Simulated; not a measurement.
# Scatterers in a linear Cu chain, part 4 of 6

Which defect blocks the current most, and in which spin?

DFT PBEsol, plane waves, PAW; relaxation of a chain's period (the session's first sound run).

So far, conductance of the junction (G₀): step 5 (the open system, 15 atoms, spin collinear) 0.479. Also absolute moment (μB): step 4 (relaxing the junction, 15 atoms, spin collinear) 1.42; step 5 1.44.

### Step 7. Relaxing the junction, 14 atoms, spin collinear

This step: DFT PBEsol, plane waves, PAW; relaxation of a junction in a chain, ends held.

System of this step: linear Cu chain, N placed at the side, top site. The cell holds 14 atoms: 13 Cu and 1 N. Its edges and angles: a = 7.500 Å, b = 7.500 Å, c = 29.319 Å, α = 90.0°, β = 90.0°, γ = 90.0°. Regions: held atoms, 7 atoms (7 Cu); free atoms, 7 atoms (6 Cu and 1 N). Vacuum lies along a and b. The structure's axis is c.

7 atoms at the defect are free to relax, while 7 stay where the perfect chain has them, so that the ends still repeat as a lead.

The input, input.yaml:

```yaml
crystal:
  lattice:
    - [7.5, 0.0, 0.0]
    - [0.0, 7.5, 0.0]
    - [0.0, 0.0, 29.318799029]
  atoms:
    - { symbol: Cu, position: [0.5, 0.5, 0.0] }
    - { symbol: Cu, position: [0.5, 0.5, 0.076923077] }
    - { symbol: Cu, position: [0.5, 0.5, 0.153846154] }
    - { symbol: Cu, position: [0.5, 0.5, 0.230769231] }
    - { symbol: Cu, position: [0.5, 0.5, 0.307692308] }
    - { symbol: Cu, position: [0.5, 0.5, 0.384615385] }
    - { symbol: Cu, position: [0.5, 0.5, 0.461538462] }
    - { symbol: Cu, position: [0.5, 0.5, 0.538461538] }
    - { symbol: Cu, position: [0.5, 0.5, 0.615384615] }
    - { symbol: Cu, position: [0.5, 0.5, 0.692307692] }
    - { symbol: Cu, position: [0.5, 0.5, 0.769230769] }
    - { symbol: Cu, position: [0.5, 0.5, 0.846153846] }
    - { symbol: Cu, position: [0.5, 0.5, 0.923076923] }
    - { symbol: "N", position: [0.5, 0.762546667, 0.461538462], spin: 0.3 }
magnetization:
  spin_polarized: true
kpoints:
  mp_grid: { grid: [1, 1, 3] }
scf:
  occupations: { method: fermi_dirac, width: 0.05 }
hamiltonian:
  xc: pbesol
relax:
  constraints: [{ sites: [0, 1, 2, 3, 10, 11, 12] }]
  f_tol: 0.03
  max_steps: 40
```

Command:

```
dft run input.yaml --threads 4 --pin off --max-ram 8192MiB --backend cpu --events-out ev --progress --plain --runs-dir out
```

Numbers of over 12 decimals in the logs are rounded to 6 here.

Output:

```text
Warning: crystal.symmetry: narrowed to the stabiliser of the relax constraints — unitary ops 4 → 2; lowered at sites 3, 9 (the operations that carried what is held of a site onto what its image site leaves free; the constrained walk keeps no symmetry that its constraints do not admit)
[...]
Crystal: 14 atoms, lattice volume = 1649.182 Å³
Basis set: ecut = 420 eV, 32305 PW (Γ), exchange–correlation on 108×108×400 points (8 copies of the dense FFT grid, shifted against one another)
Bands: 152, of which v1, the nominal top of the filled ones, is band 126 counted from 1 (125 counted from 0)
Symmetry: 2 space group operations
k-points: 2 of 3 (time reversal used)
[...]
Starting moments: Σ|m| = 0.3 μB on 1 of 14 sites
[...]
SCF iter   1: F=—  HF=-86005.783103 eV  |F-HF|=—  |Δ(HF+E_count)|=         —  Δρ=3.83e-2 (↑3.72e-2 ↓3.83e-2)  dr2=8.78e1  dr2_m=2.93e-2  M=0.055 μB ∫|m|=0.126 μB  β_m=0.30  ethr=3.10e-3  ⟨swp⟩=7.0  Hψ=2517  notcnv=0  defer=18
[...]
SCF iter  18: F=-85997.931487 eV  HF=-85997.931499 eV  |F-HF|=1.13e-5  |Δ(HF+E_count)|=   4.74e-6  Δρ=1.66e-5 (↑1.66e-5 ↓1.66e-5)  dr2=9.58e-6  dr2_m=8.45e-7  M=1.603 μB ∫|m|=2.720 μB  ethr=8.93e-9  ⟨swp⟩=2.0  Hψ=1792  notcnv=0
SCF 1 converged in 18 iterations: F = -85997.931487 eV  dr2 = 9.58e-6
[...]
relax step   1: F+E_penalty+E_count = -85997.93148749 eV  Δ(F+E_penalty+E_count) = +0.000e0 eV  max|allowed force component| = 3.033e0 eV/Å  Δτ_max = 0.0000 Å  (18 SCF iters, dr2 threshold 2.25e-5 eV, accepted)
[...]
SCF iter  20: F=-85998.435847 eV  HF=-85998.435863 eV  |F-HF|=1.56e-5  |Δ(HF+E_count)|=   3.50e-6  Δρ=2.43e-5 (↑2.43e-5 ↓1.13e-5)  dr2=1.73e-5  dr2_m=3.73e-6  M=1.408 μB ∫|m|=2.386 μB  ethr=2.63e-9  ⟨swp⟩=1.0  Hψ=1675  notcnv=0
SCF 2 converged in 20 iterations: F = -85998.435847 eV  dr2 = 1.73e-5
[...]
relax step   2: F+E_penalty+E_count = -85998.43584692 eV  Δ(F+E_penalty+E_count) = -5.044e-1 eV  max|allowed force component| = 2.783e0 eV/Å  Δτ_max = 0.1938 Å  (20 SCF iters, dr2 threshold 1.00e-4 eV, accepted)
SCF iter   1: F=—  HF=-85998.720721 eV  |F-HF|=—  |Δ(HF+E_count)|=         —  Δρ=5.08e-3 (↑3.50e-3 ↓5.08e-3)  dr2=2.96e-1  dr2_m=1.93e-1  M=1.316 μB ∫|m|=2.246 μB  β_m=0.30  ethr=1.59e-3  ⟨swp⟩=4.0  Hψ=1333  notcnv=0  defer=57
[...]
SCF iter  24: F=-85998.893785 eV  HF=-85998.893785 eV  |F-HF|=4.04e-7  |Δ(HF+E_count)|=   5.31e-6  Δρ=1.53e-5 (↑1.27e-5 ↓1.53e-5)  dr2=5.64e-6  dr2_m=2.25e-6  M=1.386 μB ∫|m|=2.004 μB  ethr=6.12e-9  ⟨swp⟩=1.0  Hψ=1214  notcnv=0
SCF 3 converged in 24 iterations: F = -85998.893785 eV  dr2 = 5.64e-6
relax step   3: F+E_penalty+E_count = -85998.89378522 eV  Δ(F+E_penalty+E_count) = -4.579e-1 eV  max|allowed force component| = 2.182e0 eV/Å  Δτ_max = 0.1978 Å  (24 SCF iters, dr2 threshold 1.00e-4 eV, accepted)
[... from here on, the SCF cycles and remarks between the steps are left out ...]
relax step   4: F+E_penalty+E_count = -85999.37656577 eV  Δ(F+E_penalty+E_count) = -4.828e-1 eV  max|allowed force component| = 1.453e0 eV/Å  Δτ_max = 0.1997 Å  (12 SCF iters, dr2 threshold 1.00e-4 eV, accepted)
relax step   5: F+E_penalty+E_count = -85999.83586646 eV  Δ(F+E_penalty+E_count) = -4.593e-1 eV  max|allowed force component| = 9.974e-1 eV/Å  Δτ_max = 0.1937 Å  (13 SCF iters, dr2 threshold 1.00e-4 eV, accepted)
relax step   6: F+E_penalty+E_count = -86000.20707656 eV  Δ(F+E_penalty+E_count) = -3.712e-1 eV  max|allowed force component| = 1.105e0 eV/Å  Δτ_max = 0.1883 Å  (11 SCF iters, dr2 threshold 1.00e-4 eV, accepted)
relax step   7: F+E_penalty+E_count = -86000.81217577 eV  Δ(F+E_penalty+E_count) = -6.051e-1 eV  max|allowed force component| = 7.760e-1 eV/Å  Δτ_max = 0.1981 Å  (12 SCF iters, dr2 threshold 1.00e-4 eV, accepted)
relax step   8: F+E_penalty+E_count = -86000.92916500 eV  Δ(F+E_penalty+E_count) = -1.170e-1 eV  max|allowed force component| = 5.659e-1 eV/Å  Δτ_max = 0.2000 Å  (15 SCF iters, dr2 threshold 1.00e-4 eV, accepted)
relax step   9: F+E_penalty+E_count = -86001.05777051 eV  Δ(F+E_penalty+E_count) = -1.286e-1 eV  max|allowed force component| = 1.111e-1 eV/Å  Δτ_max = 0.2000 Å  (16 SCF iters, dr2 threshold 1.00e-4 eV, accepted)
relax step  10: F+E_penalty+E_count = -86001.07229917 eV  Δ(F+E_penalty+E_count) = -1.453e-2 eV  max|allowed force component| = 3.145e-2 eV/Å  Δτ_max = 0.1517 Å  (20 SCF iters, accepted)
relax step  11: F+E_penalty+E_count = -86001.07984575 eV  Δ(F+E_penalty+E_count) = -7.547e-3 eV  max|allowed force component| = 5.456e-2 eV/Å  Δτ_max = 0.1952 Å  (35 SCF iters, accepted)
relax step  12: F+E_penalty+E_count = -86001.08045545 eV  Δ(F+E_penalty+E_count) = -6.097e-4 eV  max|allowed force component| = 4.955e-2 eV/Å  Δτ_max = 0.1219 Å  (34 SCF iters, accepted)
relax step  13: F+E_penalty+E_count = -86001.08123788 eV  Δ(F+E_penalty+E_count) = -7.824e-4 eV  max|allowed force component| = 2.792e-2 eV/Å  Δτ_max = 0.0599 Å  (21 SCF iters, dr2 threshold 2.02e-6 eV, accepted)
relax step  14: F+E_penalty+E_count = -86001.08123899 eV  Δ(F+E_penalty+E_count) = -1.104e-6 eV  max|allowed force component| = 2.813e-2 eV/Å  Δτ_max = 0.0000 Å  (15 SCF iters, accepted)
SCF iter   1: F=—  HF=-86001.085781 eV  |F-HF|=—  |Δ(HF+E_count)|=         —  Δρ=8.75e-4 (↑4.63e-4 ↓8.75e-4)  dr2=1.71e-2  dr2_m=2.10e-3  M=1.316 μB ∫|m|=1.523 μB  β_m=0.30  ethr=3.80e-5  ⟨swp⟩=3.0  Hψ=1104  notcnv=0  defer=62
[...]
SCF iter  27: F=-86001.082010 eV  HF=-86001.082010 eV  |F-HF|=1.88e-9  |Δ(HF+E_count)|=   9.05e-9  Δρ=7.06e-7 (↑6.85e-7 ↓7.06e-7)  dr2=3.78e-8  dr2_m=1.01e-9  M=1.310 μB ∫|m|=1.517 μB  ethr=7.00e-12  ⟨swp⟩=1.0  Hψ=1446  notcnv=0
SCF 15 converged in 27 iterations: F = -86001.082010 eV  dr2 = 3.78e-8
relax step  15: F+E_penalty+E_count = -86001.08200994 eV  Δ(F+E_penalty+E_count) = -7.709e-4 eV  max|allowed force component| = 1.808e-2 eV/Å  Δτ_max = 0.0394 Å  (27 SCF iters, accepted)
SCF converged after 27 iterations
Magnetization: 1.3103 μB (126.6552 up, 125.3448 down)
Absolute magnetization: 1.5213 μB (∫|ρ↑−ρ↓|, with the PAW one-centre terms)
[...]
Per-site moments (μB) at R_I (Å): [(0.016750, 0.930308), (0.017502, 0.930308), (0.022248, 0.930308), (0.00918582, 0.930308), (0.050494, 1.003247), (0.159406, 0.749205), (0.105904, 0.732250), (0.155599, 0.749674), (0.042789, 1.002300), (0.00445846, 1.015620), (0.022606, 0.930308), (0.015476, 0.930308), (0.017229, 0.930308), (0.381671, 0.732250)]
Free energy (F): -86001.082010 eV
[...]
Internal energy: -86000.933337 eV  (E = F + TS)
E sigma→0 (E₀):  -86001.007674 eV
Entropy (-TS):   -0.148673 eV (-10.619 meV/atom)
Fermi energy:    -3.157527 eV
[...]
--- Forces (eV/Å), atoms counted from 1 ---
  atom   1  Cu     0.00000000    -0.00331344     0.06229312
  atom   2  Cu     0.00000000    -0.01208731    -0.06729626
  atom   3  Cu     0.00000000    -0.00573650     0.09799882
  atom   4  Cu     0.00000000     0.02239412     0.78422558
  atom   5  Cu     0.00000000     0.00084038     0.00107980
  atom   6  Cu     0.00000000    -0.00107946    -0.01807700
  atom   7  Cu     0.00000000    -0.00938604     0.00005144
  atom   8  Cu     0.00000000    -0.00601903     0.00387714
  atom   9  Cu     0.00000000     0.00018282    -0.00614463
  atom  10  Cu     0.00000000     0.00033645    -0.00138193
  atom  11  Cu     0.00000000    -0.01277494    -0.82561735
  atom  12  Cu     0.00000000     0.00775758     0.00500735
  atom  13  Cu     0.00000000     0.00387812    -0.05079964
  atom  14  N      0.00000000     0.01497601     0.01476724
  max |Σ_I F_I| component: 3.12e-5 eV/Å
--- Relaxed structure (15 steps of the walk, 15 accepted, 0 SCFs on fresh bases) ---
  F+E_penalty+E_count = -86001.08200994 eV   max|allowed force component| = 1.808e-2 eV/Å
  atoms:
    - { symbol: Cu, position: [0.5, 0.5, 7.142856246953956e-11] }
    - { symbol: Cu, position: [0.5, 0.5, 0.076923] }
    - { symbol: Cu, position: [0.5, 0.5, 0.153846] }
    - { symbol: Cu, position: [0.5, 0.5, 0.230769] }
    - { symbol: Cu, position: [0.5, 0.450482, 0.315664] }
    - { symbol: Cu, position: [0.5, 0.501977, 0.397565] }
    - { symbol: Cu, position: [0.5, 0.285524, 0.460359] }
    - { symbol: Cu, position: [0.5, 0.509923, 0.521206] }
    - { symbol: Cu, position: [0.5, 0.450291, 0.602666] }
    - { symbol: Cu, position: [0.5, 0.513731, 0.685060] }
    - { symbol: Cu, position: [0.5, 0.5, 0.769231] }
    - { symbol: Cu, position: [0.5, 0.5, 0.846154] }
    - { symbol: Cu, position: [0.5, 0.5, 0.923077] }
    - { symbol: N, position: [0.5, 0.522175, 0.459298] }
```

Elapsed: 8.7 min, on 4 threads of Intel Xeon Platinum 8488C (Sapphire Rapids), shared host; peak memory 4 GiB.

Step by step:

```csv
step,energy less that of the first step (eV),largest force component (eV/Å)
1,0.0000,3.0334
2,-0.5044,2.7833
3,-0.9623,2.1817
4,-1.4451,1.4525
5,-1.9044,0.9974
6,-2.2756,1.1052
7,-2.8807,0.7760
8,-2.9977,0.5659
9,-3.1263,0.1111
10,-3.1408,0.0314
11,-3.1484,0.0546
12,-3.1490,0.0495
13,-3.1498,0.0279
14,-3.1498,0.0281
15,-3.1505,0.0181
```

The atoms that moved most (Å):

```csv
atom,dx,dy,dz,length
N14,0.000,-1.803,-0.066,1.804
Cu7,0.000,-1.609,-0.035,1.609
Cu9,0.000,-0.373,-0.373,0.527
Cu8,0.000,0.074,-0.506,0.511
Cu5,0.000,-0.371,0.234,0.439
Cu6,0.000,0.015,0.380,0.380
Cu10,0.000,0.103,-0.212,0.236
```

The relaxed structure:

```cif
data_structure
_symmetry_space_group_name_H-M 'P 1'
_symmetry_Int_Tables_number 1
_cell_length_a 7.5000
_cell_length_b 7.5000
_cell_length_c 29.3188
_cell_angle_alpha 90.000
_cell_angle_beta 90.000
_cell_angle_gamma 90.000
_cell_volume 1649.18
loop_
_atom_site_label
_atom_site_type_symbol
_atom_site_fract_x
_atom_site_fract_y
_atom_site_fract_z
_atom_site_occupancy
Cu1 Cu 0.50000 0.50000 0.00000 1
Cu2 Cu 0.50000 0.50000 0.07692 1
Cu3 Cu 0.50000 0.50000 0.15385 1
Cu4 Cu 0.50000 0.50000 0.23077 1
Cu5 Cu 0.50000 0.45048 0.31566 1
Cu6 Cu 0.50000 0.50198 0.39757 1
Cu7 Cu 0.50000 0.28552 0.46036 1
Cu8 Cu 0.50000 0.50992 0.52121 1
Cu9 Cu 0.50000 0.45029 0.60267 1
Cu10 Cu 0.50000 0.51373 0.68506 1
Cu11 Cu 0.50000 0.50000 0.76923 1
Cu12 Cu 0.50000 0.50000 0.84615 1
Cu13 Cu 0.50000 0.50000 0.92308 1
N14 N 0.50000 0.52217 0.45930 1
```

Numbers from this step:

```yaml
energy_at_zero_smearing: -86001.0077 eV
total_moment: 1.310 μB
absolute_moment: 1.521 μB
```

Site moment by atom:

```csv
atom,site moment (μB)
Cu1,0.017
Cu2,0.018
Cu3,0.022
Cu4,0.009
Cu5,0.050
Cu6,0.159
Cu7,0.106
Cu8,0.156
Cu9,0.043
Cu10,0.004
Cu11,0.023
Cu12,0.015
Cu13,0.017
N14,0.382
```

The largest force component on a free atom ends at 0.018 eV/Å, under the limit of 0.03. N ends nearest to Cu at 1.78 Å, Cu at 1.82 Å and Cu at 1.82 Å; its sphere holds +0.38 μB. 3 atoms of the wire itself, hydrogen apart, moved by over 0.45 Å, up to 1.61 Å.

### Step 8. The open system, 14 atoms, spin collinear

This step: DFT PBEsol, plane waves, PAW; transmission of a junction in a chain.

The transmission is computed for this geometry in the same way.

The input, input.yaml:

```yaml
crystal:
  lattice:
    - [7.5, 0.0, 0.0]
    - [0.0, 7.5, 0.0]
    - [0.0, 0.0, 29.318799029]
  atoms:
    - { symbol: Cu, position: [0.5, 0.5, 1.0e-10] }
    - { symbol: Cu, position: [0.5, 0.5, 0.0769230771] }
    - { symbol: Cu, position: [0.5, 0.5, 0.1538461541] }
    - { symbol: Cu, position: [0.5, 0.5, 0.2307692311] }
    - { symbol: Cu, position: [0.5, 0.450482259, 0.3156638376], spin: 0.05 }
    - { symbol: Cu, position: [0.5, 0.5019766779, 0.397565384], spin: 0.16 }
    - { symbol: Cu, position: [0.5, 0.2855241241, 0.4603592624], spin: 0.11 }
    - { symbol: Cu, position: [0.5, 0.5099226183, 0.5212059576], spin: 0.16 }
    - { symbol: Cu, position: [0.5, 0.4502911382, 0.6026657411] }
    - { symbol: Cu, position: [0.5, 0.5137305968, 0.6850599603] }
    - { symbol: Cu, position: [0.5, 0.5, 0.7692307691] }
    - { symbol: Cu, position: [0.5, 0.5, 0.8461538461] }
    - { symbol: Cu, position: [0.5, 0.5, 0.9230769231] }
    - { symbol: "N", position: [0.5, 0.5221747211, 0.4592979946], spin: 0.38 }
magnetization:
  spin_polarized: true
kpoints:
  mp_grid: { grid: [1, 1, 5] }
scf:
  occupations: { method: fermi_dirac, width: 0.05 }
hamiltonian:
  xc: pbesol
output:
  transmission:
    e_range: [-2, 2]
    de: 0.035
    kmesh: [1, 1]
    reduced_basis: true
    leads: [[12, 0]]
  dos: { projected: true, e_range: [-4, 3] }
  write_potential: true
  write_density: true
  volumetric_format: npy
```

Output:

```text
[...]
Crystal: 14 atoms, lattice volume = 1649.182 Å³
Basis set: ecut = 420 eV, 32305 PW (Γ)
Bands: 152, of which v1, the nominal top of the filled ones, is band 126 counted from 1 (125 counted from 0)
Symmetry: 2 space group operations
[...]
k-points: 3 of 5 (time reversal used)
[...]
Starting moments: Σ|m| = 0.86 μB on 5 of 14 sites
[...]
SCF iter   1: F=—  HF=-86009.125650 eV  |F-HF|=—  |Δ(HF+E_count)|=         —  Δρ=3.63e-2 (↑3.16e-2 ↓3.63e-2)  dr2=5.87e1  dr2_m=1.37e-1  M=1.009 μB ∫|m|=1.075 μB  β_m=0.30  ethr=3.10e-3  ⟨swp⟩=8.0  Hψ=4179  notcnv=0  defer=6
[...]
SCF iter  37: F=-86001.082311 eV  HF=-86001.082311 eV  |F-HF|=5.31e-8  |Δ(HF+E_count)|=   4.69e-9  Δρ=1.18e-6 (↑1.18e-6 ↓1.18e-6)  dr2=8.59e-8  dr2_m=1.40e-9  M=1.315 μB ∫|m|=1.521 μB  ethr=3.97e-11  ⟨swp⟩=10.8  Hψ=3365  notcnv=0
SCF 1 converged in 37 iterations: F = -86001.082311 eV  dr2 = 8.59e-8
[...]
transmission: 74 of 444 steps passed
transmission: 111 of 444 steps passed
[...]
transmission: 444 of 444 steps passed
[...]
SCF converged after 37 iterations
Magnetization: 1.3149 μB (126.6575 up, 125.3425 down)
Absolute magnetization: 1.5254 μB (∫|ρ↑−ρ↓|, with the PAW one-centre terms)
[...]
Per-site moments (μB) at R_I (Å): [(0.017133, 0.930308), (0.017876, 0.930308), (0.022601, 0.930308), (0.00937415, 0.930308), (0.050692, 1.003247), (0.159554, 0.749205), (0.106048, 0.732250), (0.155743, 0.749674), (0.042928, 1.002300), (0.00458568, 1.015620), (0.022968, 0.930308), (0.015856, 0.930308), (0.017618, 0.930308), (0.381754, 0.732250)]
Free energy (F): -86001.082311 eV
[...]
Internal energy: -86000.933337 eV  (E = F + TS)
E sigma→0 (E₀):  -86001.007824 eV
Entropy (-TS):   -0.148975 eV (-10.641 meV/atom)
Fermi energy:    -3.157906 eV
[...]
--- Band table (eV; the first three rows and the last of 6) ---
  k-point 0 ↑: bands = [... 122 lower, -3.3793, -3.3189, -3.2826, -3.2777, -3.2230, -2.9126, -2.0796, -1.7846, ... 22 higher]
  k-point 1 ↑: bands = [... 122 lower, -3.3895, -3.3190, -3.2854, -3.2751, -3.2515, -2.8640, -2.1756, -1.6896, ... 22 higher]
  k-point 2 ↑: bands = [... 122 lower, -3.4108, -3.3333, -3.2978, -3.2732, -3.2713, -2.7825, -2.2993, -1.5685, ... 22 higher]
  k-point 2 ↓: bands = [... 122 lower, -3.3077, -3.2622, -3.2575, -3.2166, -2.7723, -2.7311, -2.2493, -1.4809, ... 22 higher]
--- Transmission ---
  basis      : 497 plane waves across, 37 finite elements along
  points     : 1, standing for a mesh of 1 x 1
[...]
filled         : 35.3 meV over the level at which it is neutral
    channels       : 1.000000e0 up, 1.000000e0 down
[...]
junction   : crystal 0 to crystal 0, 0.43 to 27.49 Å
    transmission   : 1.632270e-1 up, 1.250278e-1 down
[...]
conductance    : 2.0026e13 S/m² at 300 K (2.0186e13 on every other energy)
[...]
resistance     : 4.3432e-2 Ω µm² beyond half of each lead's own
```

Wall time 2.4 min (4 threads); peak memory 5.1 GiB.

This step gave:

* energy at zero smearing: -86001.0078 eV
* total moment: 1.315 μB
* absolute moment: 1.525 μB
* transmission at the energy nearest the Fermi level, spin up: 0.1632
* transmission at the energy nearest the Fermi level, spin down: 0.1250
* step of the lead's Hamiltonian: 22.3 meV
* conductance of the junction: 0.1454 G₀

Table of transmission by energy, zero at the Fermi level:

```csv
energy (eV),spin up,spin down
-2.00,0.715,0.997
-1.90,0.202,0.781
-1.79,0.0126,0.187
-1.69,0.0450,0.0222
-1.58,0.0796,0.0241
-1.48,0.141,0.0613
-1.37,0.170,0.111
-1.23,0.166,0.118
-1.12,1.07,0.115
-1.02,1.26,0.989
-0.92,1.62,1.05
-0.81,1.76,1.35
-0.74,2.00,1.50
-0.70,1.94,1.70
-0.60,1.99,1.50
-0.49,2.33,1.29
-0.39,1.56,1.22
-0.35,1.58,1.03
-0.28,0.746,0.620
-0.18,0.324,0.349
-0.07,0.147,0.0956
-0.01,0.163,0.125
0.07,0.166,0.155
0.17,0.167,0.178
0.28,0.169,0.187
0.38,0.172,0.189
0.48,0.179,0.190
0.59,0.188,0.192
0.69,0.202,0.197
0.80,0.221,0.207
0.91,0.248,0.222
1.01,0.288,0.246
1.11,0.348,0.283
1.22,0.443,0.338
1.36,0.672,0.467
1.47,0.931,0.645
1.53,0.990,0.819
1.57,0.908,0.912
1.68,0.407,0.908
1.78,0.116,0.358
1.89,0.0240,0.0782
1.99,0.00154,0.00877
```

Table of open channels of the lead by energy, zero at the Fermi level:

```csv
energy (eV),spin up,spin down
-2.000,1,1
-1.895,1,1
-1.790,3,3
-1.685,3,3
-1.615,3,3
-1.510,3,3
-1.405,3,3
-1.300,3,3
-1.195,3,3
-1.090,4,4
-0.985,4,4
-0.915,6,4
-0.810,6,6
-0.705,6,6
-0.600,6,6
-0.495,4,4
-0.390,4,4
-0.285,4,4
-0.215,4,4
-0.110,3,3
-0.005,1,1
0.100,1,1
0.205,1,1
0.310,1,1
0.415,1,1
0.485,1,1
0.590,1,1
0.695,1,1
0.800,1,1
0.905,1,1
1.010,1,1
1.115,1,1
1.185,1,1
1.290,1,1
1.395,1,1
1.500,1,1
1.605,1,1
1.710,1,1
1.815,1,1
1.885,1,1
```

Projected DOS an atom over height of the atomic layer and energy from the Fermi level. Layers: Cu Cu Cu Cu Cu Cu CuN Cu Cu Cu Cu Cu Cu (hydrogen named only where alone); broadened by a Gaussian of 0.15 eV, since few k-points sample the long cell.

Ten even steps from '0' (0.0 states/eV) to '9' (14.3 states/eV), each cell a mean:
```
0000000000000
0000000000000
0000000000000
0000000000000
0000000000000
0000000000000
2232100012322
4355600057634
7567900098766
5644500064465
2322210132223
1122130311211
1221061600122
1210052500011
0000022300000
0000011100000
0000011100000
0000001000000
0000000000000
0000000000000
0000000000000
0000000000000
```
Columns: height of the atomic layer (Å) from 2.9e-9 to 27.1 (not evenly spaced); rows upwards: energy from the Fermi level (eV) from -3.98 to 1.47.

The conductance is 0.145 G₀, with 1 spin-up and 1 spin-down channels open in the lead. The lead's Hamiltonian steps by 22.3 meV, which the program lets pass, though it counts in the error estimate. The largest term of the program's error estimate is 10 %.

(Part 4 of 6 ends here.)

[Logs are printed without paths, hosts, clocks, repeated set-up lines and the standing remarks that a program may print on its own settings, such as how far it seeks lower states.]

[Hosts, paths, dates, database ids (printed as entryN), source tags and the programs' standing remarks are cut or masked in the printed files.]
